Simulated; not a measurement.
## Random alloy of the diamond Si-C (dilute carbon) line, x = 0.1094 (64 atoms): a reference run and its variants

The cell holds 64 atoms: 57 Si and 7 C. Its edges and angles: a = 10.520 Å, b = 10.520 Å, c = 10.520 Å, α = 90.0°, β = 90.0°, γ = 90.0°. It derives from Si (diamond Si-C (dilute carbon)) and C, repeated 2×2×2. Diamond Si-C (dilute carbon): 64 atoms, 7 of 64 Si sites given to C at random, cell and internal coordinates interpolated linearly between the end members (Vegard's rule); not relaxed, displaced by a Gaussian of 0.02 Å. Lattice constants are starting values near those of PBE.

Geometry: as in the input.

Reference run: Kohn-Sham DFT, PBE, PAW (set soft_2), plane waves, cutoff 420 eV, Γ point, gaussian smearing of 0.05 eV.

* r.m.s. force component: 1.09 eV/Å
* pressure: 4.81 GPa
* gap (highest filled to lowest empty level): 0.1896 eV
* SCF cycles: 7
* time: 7.8 s on 4 threads of Intel Xeon at 2.80GHz (Skylake/Cascade Lake), shared host

In doubt: the hybrid run may have settled on a false gap or state (in some of the runs), so the values of those runs are not to be relied on.

Q: Estimate how much each variant changes the results, and its time and memory.
- functional HSE06
- functional r2SCAN (500 eV)
- functional LDA
- functional HSE06, support functions
- functional PBE0
- functional PBEsol
- functional B3LYP
- crystal.symmetry.detect = false, scf.occupations.method = "tetrahedron" and scf.occupations.width removed

Each row is set against the plane-wave reference (Kohn-Sham DFT, PBE, PAW (set soft_2), plane waves; r.m.s. force component 1.09 eV/Å). Times are for 4 threads of Intel Xeon at 2.80GHz (Skylake/Cascade Lake), shared host. The reference's time includes grids, which some other runs skip.

```csv
run,"Δ force, r.m.s. (meV/Å)",share of r.m.s. force (%),Δ pressure (GPa),Δ gap (eV),cycles,time,host memory (GiB)
reference,-,-,-,-,7,7.8 s,1.1
functional HSE06,78.5,7.20,-1.85,0.608,23,95 s,2.3
functional r2SCAN (500 eV),32.3,2.97,-1.33,0.137,10,28 s,2.9
functional LDA,27.4,2.51,-4.15,-0.0545,7,6.3 s,0.98
"functional HSE06, support functions",78.5,7.20,-1.86,0.608,12,7.5 min,6.7
functional PBE0,83.3,7.64,-2.04,1.30,24,2 min,2.3
functional PBEsol,21.0,1.93,-2.15,-0.0738,7,6.4 s,1.1
functional B3LYP,53.1,4.87,0.627,1.25,24,1.7 min,2.3
"crystal.symmetry.detect = false, scf.occupations.method = "tetrahedron" and scf.occupations.width removed",0.84,0.077,8.0e-4,-6.0e-4,7,6.7 s,1.1
```

Among the changes of functional, dispersion, potentials or spin set against this reference that can be judged, functional B3LYP moves the forces most, by 53 meV/Å r.m.s. (4.9 %). Left aside here: functional HSE06 (79 meV/Å), functional HSE06, support functions (79 meV/Å) and functional PBE0 (83 meV/Å). The setting crystal.symmetry.detect = false, scf.occupations.method = "tetrahedron" and scf.occupations.width removed changes forces by 0.84 meV/Å r.m.s. 

[Logs are printed without paths, hosts, clocks, repeated set-up lines and the standing remarks that a program may print on its own settings, such as how far it seeks lower states.]

[Hosts, paths, dates, database ids (printed as entryN), source tags and the programs' standing remarks are cut or masked in the printed files.]
